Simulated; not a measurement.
# Spin valve Rh(100) / 4 Fe(100) / 4 Rh(100) / 4 Fe(100) / Rh(100) and its spacer series

How do magnetoresistance and coupling change with the spacer in Rh(100) / 4 Fe(100) / 4 Rh(100) / 4 Fe(100) / Rh(100)?

Program: an electronic-structure code. Level of theory: plane-wave DFT, PBE, PAW files, collinear spin; ballistic transport by layer matching (Landauer), zero bias; PAW set soft_1. Results are calculated unless marked as measured.

In doubt: warnings of the run leave room for a lower electronic state, so energies may not be the lowest and differences between runs may mislead.

**1. The starting structure**

The cell holds 20 atoms: 12 Rh and 8 Fe. Cell: a = 2.689 Å, b = 2.689 Å, c = 35.846 Å, α = 90.0°, β = 90.0°, γ = 90.0°. It derives from Rh and Fe. Regions: lead, 8 atoms (8 Rh); films, 12 atoms (8 Fe and 4 Rh). The structure is stacked along c, and the current runs across the ab planes.

**2. Parallel, 4-layer spacer**

Two magnetic films with parallel starting moments sit in the lead. A narrow smearing and a dense mesh are used since the coupling energy is a small difference of large numbers. Energies from -0.27 to 0.27 eV in steps of 0.036 eV cover the slope of the Fermi function at 300 K, so the program can form a conductance.

input.yaml

```yaml
crystal:
  lattice:
    - [2.6891977995, 0.0, 0.0]
    - [0.0, 2.6891977995, 0.0]
    - [0.0, 0.0, 35.8463775762]
  atoms:
    - { symbol: Rh, position: [0.0, 0.0, 0.0265236006] }
    - { symbol: Rh, position: [0.5, 0.5, 0.0795708017] }
    - { symbol: Rh, position: [0.0, 0.0, 0.1326180028] }
    - { symbol: Rh, position: [0.5, 0.5, 0.1856652039] }
    - { symbol: Fe, position: [0.0, 0.0, 0.2349034036], spin: 3.0 }
    - { symbol: Fe, position: [0.5, 0.5, 0.2803326019], spin: 3.0 }
    - { symbol: Fe, position: [0.0, 0.0, 0.3257618003], spin: 3.0 }
    - { symbol: Fe, position: [0.5, 0.5, 0.3711909986], spin: 3.0 }
    - { symbol: Rh, position: [0.0, 0.0, 0.4204291983] }
    - { symbol: Rh, position: [0.5, 0.5, 0.4734763994] }
    - { symbol: Rh, position: [0.0, 0.0, 0.5265236006] }
    - { symbol: Rh, position: [0.5, 0.5, 0.5795708017] }
    - { symbol: Fe, position: [0.0, 0.0, 0.6288090014], spin: 3.0 }
    - { symbol: Fe, position: [0.5, 0.5, 0.6742381997], spin: 3.0 }
    - { symbol: Fe, position: [0.0, 0.0, 0.7196673981], spin: 3.0 }
    - { symbol: Fe, position: [0.5, 0.5, 0.7650965964], spin: 3.0 }
    - { symbol: Rh, position: [0.0, 0.0, 0.8143347961] }
    - { symbol: Rh, position: [0.5, 0.5, 0.8673819972] }
    - { symbol: Rh, position: [0.0, 0.0, 0.9204291983] }
    - { symbol: Rh, position: [0.5, 0.5, 0.9734763994] }
magnetization:
  spin_polarized: true
kpoints:
  mp_grid: { grid: [15, 15, 1] }
hamiltonian:
  xc: pbe
  pseudopotentials: { kind: paw, paw: { folder: soft_1 } }
scf:
  occupations: { method: fermi_dirac, width: 0.05 }
output:
  transmission:
    leads: [[0, 1]]
    kmesh: [24, 24]
    e_range: [-0.27, 0.27]
    de: 0.036
  write_potential: true
  write_density: true
  volumetric_format: npy
```

Command:

```bash
dft run input.yaml --threads 8 --pin off --max-ram 15360MiB --backend cpu --events-out ev --progress --plain --runs-dir out
```

Numbers of over 12 decimals in the logs are rounded to 6 here.

The log of the run:

```text
Engine: dft, x86_64-unknown-linux-gnu
Pseudopotentials: kind: paw
Pseudopotential: Rh, paw, valence charge 17, recommended cutoff 420 eV (normal), soft_1/Rh.paw
Pseudopotential: Fe, paw, valence charge 16, recommended cutoff 420 eV (normal), soft_1/Fe.paw
Functional definition: PBE
  parameter kappa = 0.804
  parameter beta = 0.066725
  exchange = pbe_x(kappa = kappa, mu = beta*pi^2/3)
  correlation = pbe_c(beta = beta)
Crystal: 20 atoms, lattice volume = 259.233 Å³
Basis set: ecut = 420 eV, 5107 PW (Γ)
Bands: 214, of which v1, the nominal top of the filled ones, is band 166 counted from 1 (165 counted from 0)
Symmetry: 16 space group operations
Space group: P4/nmm (ITA 129), of the structure as read, at distance tolerance 6.4e-5 Å
Magnetic group: BNS 129.411 (UNI 1071), of the structure as read, at distance tolerance 6.4e-5 Å
k-points: 36 of 225
Non-local potential: Rh, projectors of the file, l = 0: 3, l = 1: 2, l = 2: 2, l = 3: 1
Non-local potential: Fe, projectors of the file, l = 0: 3, l = 1: 2, l = 2: 3, l = 3: 1
PAW form: soft (Blöchl's): semilocal exchange-correlation on the pseudo side does not see the compensation charge
PAW one-centre angular grid: Rh, 590 points (default); XC on 64 Gauss nodes
PAW one-centre angular grid: Fe, 590 points (default); XC on 64 Gauss nodes
Initial density: superposition of atomic densities (chi_scale 0.1, normalization cell)
Starting moments: Σ|m| = 24 μB on 8 of 20 sites
Initial wavefunctions: pseudopotential atomic-orbital guess
Functional: x = pbe(κ = 0.804, μ = 0.219515), c = pbe(β = 0.066725)
SCF iter   1: F=—  HF=-112682.286809 eV  |F-HF|=—  |Δ(HF+E_count)|=         —  Δρ=7.23e-2 (↑6.99e-2 ↓7.23e-2)  dr2=3.56e2  dr2_m=2.47e0  M=17.942 μB ∫|m|=18.746 μB  β_m=0.30  ethr=3.10e-3  ⟨swp⟩=4.2  Hψ=45726  notcnv=0  defer=447
Mixer restart at iter 1: flushing history
preconditioner: auto → Kerker (q_TF=auto, 2.843 Å⁻¹)  [metal: Δε(μ)=0.004 eV  Ē_g=7.235 eV  σ=0.050 eV  W_gap=0.02  n_scr=108 (ndim 8)  ℏωp=30.2 eV  f_vac=0.000  D(μ)=25.72/eV (n_scr^D=336)]
spin=Collinear: Kerker preconditioning applied to the charge; magnetization (m = ρ↑ − ρ↓) channel mixes plain (no charge-response kernel on spin).
SCF iter   2: F=—  HF=-112678.516729 eV  |F-HF|=—  |Δ(HF+E_count)|=    3.77e0  Δρ=4.19e-2 (↑3.63e-2 ↓4.19e-2)  dr2=1.58e2  dr2_m=5.85e-1  M=18.772 μB ∫|m|=19.780 μB  β_m=0.47  ethr=3.10e-3  ⟨swp⟩=2.0  Hψ=24140  notcnv=0  defer=1570
SCF iter   3: F=—  HF=-112679.239731 eV  |F-HF|=—  |Δ(HF+E_count)|=   7.23e-1  Δρ=2.10e-2 (↑2.10e-2 ↓1.57e-2)  dr2=4.89e1  dr2_m=1.91e-1  M=20.170 μB ∫|m|=21.529 μB  β_m=0.51  ethr=3.10e-3  ⟨swp⟩=2.0  Hψ=25160  notcnv=0  defer=1592
SCF iter   4: F=—  HF=-112678.999658 eV  |F-HF|=—  |Δ(HF+E_count)|=   2.40e-1  Δρ=1.04e-2 (↑8.89e-3 ↓1.04e-2)  dr2=1.15e1  dr2_m=3.18e-2  M=19.717 μB ∫|m|=21.377 μB  β_m=0.60  ethr=3.10e-3  ⟨swp⟩=1.9  Hψ=18710  notcnv=0  defer=1624
SCF iter   5: F=—  HF=-112678.604788 eV  |F-HF|=—  |Δ(HF+E_count)|=   3.95e-1  Δρ=1.03e-2 (↑1.03e-2 ↓8.83e-3)  dr2=7.82e0  dr2_m=3.55e-2  M=20.232 μB ∫|m|=22.036 μB  β_m=0.51  ethr=3.10e-3  ⟨swp⟩=2.0  Hψ=16595  notcnv=0  defer=1696
SCF iter   6: F=—  HF=-112678.565120 eV  |F-HF|=—  |Δ(HF+E_count)|=   3.97e-2  Δρ=5.36e-3 (↑4.60e-3 ↓5.36e-3)  dr2=3.94e0  dr2_m=2.13e-2  M=20.249 μB ∫|m|=22.112 μB  β_m=0.50  ethr=2.36e-3  ⟨swp⟩=1.1  Hψ=17795  notcnv=0  defer=1689
SCF iter   7: F=—  HF=-112678.638597 eV  |F-HF|=—  |Δ(HF+E_count)|=   7.35e-2  Δρ=4.76e-3 (↑2.08e-3 ↓4.76e-3)  dr2=2.80e-1  dr2_m=9.85e-3  M=20.334 μB ∫|m|=22.228 μB  β_m=0.70  ethr=1.19e-3  ⟨swp⟩=1.9  Hψ=16272  notcnv=0  defer=1775
SCF iter   8: F=—  HF=-112678.721878 eV  |F-HF|=—  |Δ(HF+E_count)|=   8.33e-2  Δρ=5.38e-3 (↑5.38e-3 ↓3.98e-3)  dr2=9.43e-1  dr2_m=9.42e-3  M=20.420 μB ∫|m|=22.299 μB  β_m=0.70  ethr=8.44e-5  ⟨swp⟩=2.1  Hψ=21429  notcnv=0  defer=1778
SCF iter   9: F=—  HF=-112678.692377 eV  |F-HF|=—  |Δ(HF+E_count)|=   2.95e-2  Δρ=2.43e-3 (↑2.43e-3 ↓1.15e-3)  dr2=2.08e-1  dr2_m=3.46e-3  M=20.395 μB ∫|m|=22.308 μB  β_m=0.57  ethr=8.44e-5  ⟨swp⟩=2.0  Hψ=18842  notcnv=0  defer=1775
[...]
SCF iter  15: F=—  HF=-112678.689587 eV  |F-HF|=—  |Δ(HF+E_count)|=   5.76e-6  Δρ=6.94e-5 (↑4.98e-5 ↓6.94e-5)  dr2=1.29e-4  dr2_m=3.72e-6  M=20.423 μB ∫|m|=22.376 μB  β_m=0.54  ethr=1.01e-7  ⟨swp⟩=1.0  Hψ=15408  notcnv=0  defer=1774
SCF iter  16: F=—  HF=-112678.689596 eV  |F-HF|=—  |Δ(HF+E_count)|=   9.16e-6  Δρ=6.28e-5 (↑6.28e-5 ↓5.71e-5)  dr2=6.72e-5  dr2_m=4.19e-6  M=20.426 μB ∫|m|=22.378 μB  β_m=0.64  ethr=3.89e-8  ⟨swp⟩=1.0  Hψ=15408  notcnv=0  defer=1774
SCF iter  17: F=—  HF=-112678.689598 eV  |F-HF|=—  |Δ(HF+E_count)|=   2.01e-6  Δρ=4.22e-5 (↑4.22e-5 ↓3.71e-5)  dr2=1.22e-4  dr2_m=3.40e-7  M=20.425 μB ∫|m|=22.380 μB  β_m=0.52  ethr=2.02e-8  ⟨swp⟩=1.0  Hψ=15408  notcnv=0  defer=1774
SCF iter  18: F=—  HF=-112678.689597 eV  |F-HF|=—  |Δ(HF+E_count)|=   1.52e-6  Δρ=1.94e-5 (↑1.15e-5 ↓1.94e-5)  dr2=1.67e-5  dr2_m=1.89e-7  M=20.425 μB ∫|m|=22.381 μB  β_m=0.56  ethr=2.02e-8  ⟨swp⟩=1.0  Hψ=15408  notcnv=0  defer=1774
SCF iter  19: F=—  HF=-112678.689597 eV  |F-HF|=—  |Δ(HF+E_count)|=   4.90e-7  Δρ=9.82e-6 (↑9.82e-6 ↓7.66e-6)  dr2=2.65e-6  dr2_m=9.89e-8  M=20.425 μB ∫|m|=22.380 μB  β_m=0.61  ethr=5.02e-9  ⟨swp⟩=1.0  Hψ=15408  notcnv=0  defer=1774
SCF iter  20: F=—  HF=-112678.689597 eV  |F-HF|=—  |Δ(HF+E_count)|=   3.03e-8  Δρ=7.04e-6 (↑7.04e-6 ↓6.91e-6)  dr2=8.24e-7  dr2_m=5.20e-8  M=20.425 μB ∫|m|=22.381 μB  β_m=0.61  ethr=7.99e-10  ⟨swp⟩=1.0  Hψ=15408  notcnv=0  defer=1774
SCF iter  21: F=—  HF=-112678.689597 eV  |F-HF|=—  |Δ(HF+E_count)|=   1.29e-8  Δρ=6.07e-6 (↑5.87e-6 ↓6.07e-6)  dr2=9.27e-7  dr2_m=1.87e-8  M=20.425 μB ∫|m|=22.381 μB  β_m=0.52  ethr=2.48e-10  ⟨swp⟩=1.0  Hψ=15408  notcnv=0  defer=1774
SCF iter  22: F=—  HF=-112678.689597 eV  |F-HF|=—  |Δ(HF+E_count)|=   1.33e-8  Δρ=2.24e-6 (↑2.24e-6 ↓2.02e-6)  dr2=1.48e-7  dr2_m=7.19e-9  M=20.425 μB ∫|m|=22.381 μB  β_m=0.54  ethr=2.48e-10  ⟨swp⟩=1.8  Hψ=16262  notcnv=0  defer=1774
SCF iter  23: F=—  HF=-112678.689597 eV  |F-HF|=—  |Δ(HF+E_count)|=   7.39e-9  Δρ=1.24e-6 (↑9.35e-7 ↓1.24e-6)  dr2=2.04e-8  dr2_m=8.57e-10  M=20.425 μB ∫|m|=22.382 μB  β_m=0.70  ethr=4.45e-11  ⟨swp⟩=1.0  Hψ=15408  notcnv=0  defer=1774
SCF iter  24: F=-112678.689597 eV  HF=-112678.689597 eV  |F-HF|=9.93e-8  |Δ(HF+E_count)|=   5.24e-9  Δρ=1.91e-6 (↑1.52e-6 ↓1.91e-6)  dr2=9.99e-8  dr2_m=7.17e-10  M=20.425 μB ∫|m|=22.382 μB  ethr=6.14e-12  ⟨swp⟩=7.8  Hψ=61711  notcnv=0
SCF 1 converged in 24 iterations: F = -112678.689597 eV  dr2 = 9.99e-8
  greatest PAW one-centre occupation: 1.001 electrons in one spin orbital (limit 2), on the Fe atom at site 12 (counted from 0), in its partial waves of l = 1
WARN: an SCF from antiferromagnetic starting moments (0.00, 0.00, 0.00, 0.00, -3.00, -3.00, -3.00, -3.00, 0.00, 0.00, 0.00, 0.00, 3.00, 3.00, 3.00, 3.00, 0.00, 0.00, 0.00, 0.00 Bohr magnetons, atom by atom) was not made, by what the run has read of turns of its moments that order reads lower: the deck asks for what bars it, or types moments that do (magnetization.spin_polarized, in the input reference, names some of  [...]
transmission: 1135 of 11284 steps passed
transmission: 2267 of 11284 steps passed
[...]
transmission: 11284 of 11284 steps passed
SCF converged after 24 iterations
Magnetization: 20.4250 μB (176.2125 up, 155.7875 down)
Absolute magnetization: 22.3850 μB (∫|ρ↑−ρ↓|, with the PAW one-centre terms)
Spin contamination: 1.4471 ħ² per cell (⟨S²⟩ above its minimum at these occupations)
Per-site moments (μB) at R_I (Å): [(0.00797616, 1.109294), (-0.015478, 1.109294), (-0.102312, 1.109294), (0.178991, 1.070209), (2.558539, 1.032719), (2.523246, 1.032719), (2.526017, 1.032719), (2.566917, 1.032719), (0.202230, 1.070209), (-0.119159, 1.109294), (-0.119159, 1.109294), (0.202230, 1.070209), (2.566917, 1.032719), (2.526017, 1.032719), (2.523246, 1.032719), (2.558539, 1.032719), (0.178991, 1.070209), (-0.102312, 1.109294), (-0.015478, 1.109294), (0.00797616, 1.109294)]
Free energy (F): -112678.689597 eV
Harris-Foulkes:  -112678.689597 eV  (|F-HF|=9.93e-8)
Internal energy: -112678.486547 eV  (E = F + TS)
E sigma→0 (E₀):  -112678.588072 eV
Entropy (-TS):   -0.203050 eV (-10.152 meV/atom)
Fermi energy:    20.740542 eV
--- Per-component energies (eV) ---
  E_band       = -2778.558259
  E_kinetic    = 9088.947195
  E_local      = -36230.031395  (includes V_loc(G=0)·N_el)
  E_nonlocal   = 5900.391800
  E_hartree    = 14356.329273
  E_xc         = -3307.093580
  E_vxc        = -4176.381410  (∫ρ·V_xc dr)
  E_paw        = -54298.821517  (= ΣΔE_a)
  E_vpaw       = -6074.127186  (= ΣTr[D̂ρ^β])
  E_aug_tail   = -0.007418  (compensation charges beyond the density's cutoff)
  E_ewald      = -48188.200905
  E_smearing   = -0.203050  (= −TS)
  E_closure    = 0.000000  (closes the sum)
  Σ components = -112678.689597   (vs F -112678.689597, Δ=0.00e0)
--- Band table (eV; the first three rows and the last of 72) ---
  k-point 0 ↑: bands = [... 162 lower, 19.7340, 19.7366, 19.8037, 19.8314, 19.9627, 19.9744, 20.0799, 20.0966, ... 44 higher]
  k-point 1 ↑: bands = [... 162 lower, 19.7550, 19.7612, 19.7658, 19.8614, 19.9197, 19.9437, 19.9933, 20.0665, ... 44 higher]
  k-point 2 ↑: bands = [... 162 lower, 19.6253, 19.6322, 19.6977, 19.7352, 19.8156, 19.8226, 19.9342, 19.9372, ... 44 higher]
  k-point 35 ↓: bands = [... 162 lower, 22.4332, 22.4388, 22.4459, 22.4539, 22.6324, 22.6588, 22.6929, 22.7605, ... 44 higher]
--- Transmission ---
  basis      : 69 plane waves across, 62 finite elements along
  points     : 91, standing for a mesh of 24 x 24
  filling    : by the input's occupations and mesh, since the crystals that have channels conduct as metals do. If one of these is a semiconductor, that mesh has misplaced its level
  energies   : 16 from -0.270000 to 0.270000 eV about the Fermi level, 0.036000 eV apart; the leads are filled to 0.000000 eV, and channels, transmission and decay are at 0.018000 eV
  crystal 0  : Rh1, at the sites [0, 1], period 1.9016 Å, over 15.21 Å; its Hamiltonian steps by up to 10.4 meV
    offset         : up to 0.0000 Å between an atom of the period and one for which it stands
    filled         : 8.4 meV over the level at which it is neutral
    channels       : 2.152778e0 up, 2.166667e0 down
    conductance    : 2.3225e15 S/m² at 300 K; may be off by some 0.0 % by where its bands' edges are placed, 6.3 % from the k-mesh, 0.1 % from the distance to neutral
    slowest decay  : 0.0140 /Å at (0.4167, 0.2917)
  junction   : crystal 0 to crystal 0, 0.70 to 34.64 Å
    transmission   : 7.014609e-1 up, 3.029066e-1 down
    conductance    : 5.6848e14 S/m² at 300 K (5.3666e14 on every other point, 5.7160e14 on every other energy)
    error estimate : 0.6 % from the energy spacing and 0.5 % from band edges of the leads and from resonances (wavevectors taken as independent; lower de), 7.9 % from the k-mesh, 3106.3 % from the steps of its leads' Hamiltonians or their offsets (lay more layers), 0.7 % from the distance to neutral
    resistance     : 1.2536e-3 Ω µm² beyond half of each lead's own
```

Run time: 4.5 min. Hardware: 8 threads of Intel Xeon at 2.70GHz, shared host; peak memory 4 GiB.

The column dr2 measures how far the density is from self-consistency, as an energy; F and HF (Harris–Foulkes) agree once it is small.

This step gave:

```
free energy                                                                : -112678.6896 eV
energy at zero smearing                                                    : -112678.5881 eV
Fermi energy                                                               : 20.74 eV
magnetization                                                              : 20.42 μB
absolute magnetization                                                     : 22.38 μB
cell area                                                                  : 7.232 Å²
step of the lead's potential                                               : 10.4 meV
ballistic conductance of the lead                                          : 2.32e15 S/m²
estimated errors of the lead's conductance                                 : 0, 6.3, 0.1 % (band edges, k-mesh, distance from neutral)
lead conductance per cell                                                  : 2.168 G₀
conductance of the junction                                                : 5.68e14 S/m²
junction conductance per cell                                              : 0.5306 G₀
estimated errors of the junction's conductance                             : 0.6, 0.5, 7.9, 3106, 0.7 % (energy step, band edges, k-mesh, leads' steps, distance from neutral)
area resistance that the stack adds (contact term taken off, spin by spin) : 1.254 fΩ m²
```

Per spin. The transmission, zone mean by energy, zero at the Fermi level:

```csv
energy (eV),T up,T down
-0.270,0.747,0.289
-0.234,0.735,0.290
-0.198,0.730,0.330
-0.162,0.670,0.306
-0.126,0.751,0.282
-0.090,0.754,0.284
-0.054,0.776,0.332
-0.018,0.778,0.370
0.018,0.701,0.303
0.054,0.682,0.366
0.090,0.698,0.338
0.126,0.709,0.323
0.162,0.722,0.332
0.198,0.734,0.422
0.234,0.711,0.387
0.270,0.687,0.389
```

Per spin. The open channels, zone mean by energy, zero at the Fermi level:

```
energy (eV)  lead up  lead down
     -0.270     2.10       2.10
     -0.234     2.15       2.12
     -0.198     2.17       2.17
     -0.162     2.15       2.13
     -0.126     2.19       2.16
     -0.090     2.17       2.17
     -0.054     2.18       2.17
     -0.018     2.12       2.15
      0.018     2.15       2.17
      0.054     2.17       2.18
      0.090     2.26       2.22
      0.126     2.33       2.33
      0.162     2.38       2.38
      0.198     2.38       2.42
      0.234     2.39       2.36
      0.270     2.33       2.33
```

Transmission over k1 and k2. At -0.0180 eV from the Fermi level (the log's summary may quote the solved energy on the other side of it), spin up.

Values, 12 rows by 16 columns, each cell a mean:
```
1.60 1.13 1.40 0.42 0.55 0.10 0.22 0.31 0.58 0.27 0.16 0.14 0.53 0.68 1.43 1.23
1.58 1.22 0.59 0.75 0.92 0.93 0.66 0.68 0.35 0.84 0.67 0.86 0.93 0.66 0.77 1.35
0.15 0.44 0.88 1.33 1.10 0.93 0.98 0.72 1.20 0.82 0.99 0.91 1.30 1.15 0.71 0.44
0.49 0.10 0.92 0.89 0.96 1.04 1.21 0.66 0.83 0.81 1.24 1.04 0.92 0.86 0.66 0.15
0.00 0.30 0.83 0.80 1.07 1.11 0.93 0.52 0.72 0.66 1.01 1.19 0.96 0.65 0.81 0.15
0.82 0.46 0.35 0.71 1.13 0.75 0.65 0.85 1.00 0.73 0.69 0.75 1.14 0.61 0.30 0.58
0.58 0.38 0.76 0.76 0.77 0.74 0.61 0.64 0.82 0.59 0.67 0.73 0.78 0.76 0.70 0.19
0.00 0.18 0.83 0.79 1.12 1.15 1.03 0.60 0.81 0.78 1.06 1.24 0.99 0.65 0.75 0.09
0.58 0.45 0.91 1.04 0.93 1.00 1.18 0.70 1.18 0.82 1.21 0.95 1.01 0.93 0.78 0.46
0.66 0.50 0.67 1.16 1.05 0.89 0.65 0.69 0.70 0.83 0.64 0.85 1.22 0.99 0.53 0.59
1.72 1.27 0.91 0.45 0.78 0.52 0.72 0.65 0.21 0.68 0.66 0.49 0.74 0.55 1.09 1.38
1.75 1.49 1.67 0.50 0.46 0.28 0.00 0.58 0.76 0.29 0.00 0.55 0.24 0.84 1.75 1.58
```
Columns: k1 (b1) from -0.5 to 0.458; rows upwards: k2 (b2) from -0.5 to 0.458.

Open channels over k1 and k2. At -0.0180 eV from the Fermi level (the log's summary may quote the solved energy on the other side of it), spin up.

Values, 12 rows by 16 columns, each cell a mean:
```
4.00 3.67 2.17 0.83 1.00 1.33 2.00 2.00 2.67 2.00 1.83 1.17 0.83 1.17 2.83 3.83
2.00 2.00 1.83 1.83 2.00 2.00 2.50 2.83 2.83 3.17 2.00 2.00 2.00 1.67 2.00 2.00
0.33 0.67 2.33 1.67 2.00 2.00 2.00 2.00 2.00 2.00 2.00 2.00 2.00 1.33 2.17 0.83
1.83 1.17 2.33 1.67 2.00 2.00 2.00 2.00 2.00 2.00 2.00 2.00 2.00 1.33 2.33 1.33
2.00 2.00 3.00 2.00 2.00 2.00 2.17 3.17 3.50 2.83 2.00 2.00 2.00 2.00 3.00 2.00
3.00 2.33 2.50 2.50 2.00 2.00 3.33 4.00 4.00 4.00 2.67 2.00 2.00 3.00 2.00 2.67
2.00 2.00 3.00 2.33 2.00 2.00 2.83 3.83 4.00 3.67 2.33 2.00 2.00 2.67 2.67 2.00
2.00 1.67 2.33 1.67 2.00 2.00 2.00 2.33 2.50 2.17 2.00 2.00 2.00 1.33 2.50 1.83
1.00 1.00 2.33 1.67 2.00 2.00 2.00 2.00 2.00 2.00 2.00 2.00 2.00 1.33 2.33 1.00
1.17 0.83 2.00 1.33 1.50 1.50 1.83 2.50 2.83 2.50 1.50 1.50 1.50 1.17 1.83 1.17
3.00 3.00 2.17 1.50 2.00 2.00 2.67 2.33 2.00 2.67 2.33 2.00 1.83 1.50 2.67 3.00
4.00 4.00 2.00 1.00 0.83 1.83 2.00 2.00 3.33 2.00 2.00 1.67 0.50 1.50 2.67 4.00
```
Columns: k1 (b1) from -0.5 to 0.458; rows upwards: k2 (b2) from -0.5 to 0.458.

The lead's potential steps by 10 meV from period to period, small in itself. The program estimates the junction's conductance to 7.9 % from the k-mesh, 0.7 % from the leads' distance from neutral and 3106 % from their steps; more lead layers would test the latter.

By hand: 1/G − 1/G_lead = 1/0.5685 − 1/2.322 = 1.33 fΩ m² with G in 10¹⁵ S/m²; the program, which takes the two spins apart, gives 1.25.

(Continued in part 2 of 3.)

[Logs are printed without paths, hosts, clocks, repeated set-up lines and the standing remarks that a program may print on its own settings, such as how far it seeks lower states.]

[Hosts, paths, dates, database ids (printed as entryN), source tags and the programs' standing remarks are cut or masked in the printed files.]
